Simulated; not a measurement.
**YFeRh: relaxing a made-up structure**

It takes space group Imma (No. 74, orthorhombic). Conventional cell: a = 4.997 Å, b = 5.581 Å, c = 7.422 Å, α = 90.00°, β = 90.00°, γ = 90.00°. Rh has 4 Fe at 2.64 Å and 2 Rh at 2.79 Å and 6 Y at 3.00 to 3.15 Å nearest. Nearest to Y lie 6 Rh at 3.00 to 3.15 Å and 6 Fe at 3.02 to 3.21 Å and 4 Y at 3.16 to 3.31 Å. Nearest to Fe lie 2 Fe at 2.50 Å and 4 Rh at 2.64 Å and 6 Y at 3.02 to 3.21 Å. Farther neighbours are not listed.

```xyz
6
Lattice="-2.4986 2.7903 3.7109 2.4986 -2.7903 3.7109 2.4986 2.7903 -3.7109" Properties=species:S:1:pos:R:3 pbc="T T T"
Rh    0.0000    0.0000    0.0000
Rh    0.0000    2.7903    0.0000
Y     0.0000    1.3952    4.6017
Y     2.4986    1.3952   -0.8908
Fe    1.2493    1.3952    1.8554
Fe   -1.2493    1.3952    1.8554
```

* method: DFT, PBE, plane-wave PAW, files of the set soft_1, scalar-relativistic, ferromagnetic start, cell and ions relaxed at zero pressure; PAW set soft_1 (and 1 further level or step)
* program: unnamed code
* settings of one run: cutoff 420 eV, 7×7×7 k-mesh, Fermi-Dirac occupations, smearing width 0.05 eV, collinear spin, PAW set soft 1, starting moments 0.6 0.6 0 0 3 3 μB
* cost: 2 runs, 46 s in all on 4 threads of AMD EPYC 9R45 (Zen 5), shared host (the runs of this entry)
* notes: The run is spin-polarised, with a total moment of 4.72 μB a cell (absolute 6.31). Bands cross the Fermi level, so it is a metal or semimetal at this level.
* space group, relaxed: Imma
* conventional cell: a = 4.997, b = 5.581, c = 7.422 Å; α = 90.0°, β = 90.0°, γ = 90.0°
* volume per atom: 17.25 Å³ (guess 16.31)
* total moment: 4.72 μB in the cell of 6 atoms

YFeRh relaxes to Imma with a = 4.997, b = 5.581 and c = 7.422 Å. The guessed volume was 5 % too small.

[Logs are printed without paths, hosts, clocks, repeated set-up lines and the standing remarks that a program may print on its own settings, such as how far it seeks lower states.]

[Hosts, paths, dates, database ids (printed as entryN), source tags and the programs' standing remarks are cut or masked in the printed files.]
